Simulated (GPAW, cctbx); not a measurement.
## Reading charge transfer from structure factors

CsCaH3, Pm-3m (no. 221), a = 4.6369 Å, b = 4.6369 Å, c = 4.6369 Å, α = 90.00°, β = 90.00°, γ = 90.00°.

```csv
atom,mult.,x,y,z
Cs1,1,0,0,0
Ca1,1,1/2,1/2,1/2
H1,3,0,1/2,1/2
```

The structure was built from the perovskite structure type, with a starting volume within about 10 % of a database entry's, and then relaxed; it need not be the stable form.

Absolute values of the static structure factors of the conventional cell from DFT (PBE, GPAW) against free spherical atoms, in electrons:

| hkl | d (Å) | free atoms | crystal |
| --- | --- | --- | --- |
| 010 | 4.637 | 32.27 | 31.94 |
| 011 | 3.279 | 62.22 | 62.00 |
| 111 | 2.677 | 31.56 | 32.27 |
| 020 | 2.318 | 57.95 | 58.69 |
| 021 | 2.074 | 27.75 | 27.51 |
| 121 | 1.893 | 52.22 | 52.11 |
| 022 | 1.639 | 49.91 | 50.14 |
| 122 | 1.546 | 25.36 | 25.31 |
| 030 | 1.546 | 25.36 | 25.19 |
| 031 | 1.466 | 46.49 | 46.47 |

**Question.** Which way does charge move, and which reflections show it best?

Project each element's phase sum on the total phase. |F| rises if density moves to atoms that scatter in phase and falls if it moves to atoms that scatter against it; the rule is for low angles, since changes of shape take over beyond. Where all elements are in phase the terms compete, and the compactness of the donor's and the acceptor's density matters too.

| hkl | Cs in phase | Ca in phase | H in phase | change (e) | (%) |
| --- | --- | --- | --- | --- | --- |
| 010 | +1.0 | -1.0 | -1.0 | -0.33 | -1.0 |
| 011 | +1.0 | +1.0 | -1.0 | -0.21 | -0.3 |
| 111 | +1.0 | -1.0 | +3.0 | +0.72 | +2.3 |
| 020 | +1.0 | +1.0 | +3.0 | +0.74 | +1.3 |
| 021 | +1.0 | -1.0 | -1.0 | -0.24 | -0.9 |
| 121 | +1.0 | +1.0 | -1.0 | -0.11 | -0.2 |
| 022 | +1.0 | +1.0 | +3.0 | +0.23 | +0.5 |
| 122 | +1.0 | -1.0 | -1.0 | -0.04 | -0.2 |

Low-angle reflections that set elements apart and change by more than 0.05 e: 010, 011, 111, 021 and 121. The signs fit a gain of density on H and a loss on Cs and Ca. The best witness is 111, +2.3 %, where H enters with +3.0. The real-space density agrees: Voronoi charges Cs +0.26, Ca +0.15, H -0.14 e. The shortest bond, Ca–H, has Δρ = +0.02 e/Å³ at its midpoint, low for a shared bond; with the charge transfer this is a polar contact.

Measured cost of the runs behind these results (CsCaH3), on shared hosts:

| program | run | level | atoms | k-mesh | cutoff | hardware | wall time |
| --- | --- | --- | --- | --- | --- | --- | --- |
| GPAW | relaxation | PBE | 5 | 4×4×4 | 670 eV | 4 MPI ranks of AMD EPYC 7R13 (Zen 3) | 13 s |
| GPAW | SCF and density | PBE | 5 | 5×5×5 | 550 eV | 4 MPI ranks of AMD EPYC 7R13 (Zen 3) | 6.7 s |
| cctbx | structure factors | – | – | – | – | 1 thread of AMD EPYC 7R13 (Zen 3) | 0.27 s |

Each time is that of one step. Some steps read the files of earlier runs, which need not all be listed here.

[Outputs are excerpts: Python notices, other lines and further rows are left out; steps that failed or that the build refused (PBEsol, TPSS) are not shown.]

[Logs are printed without paths, hosts, clocks, repeated set-up lines and the standing remarks that a program may print on its own settings, such as how far it seeks lower states.]
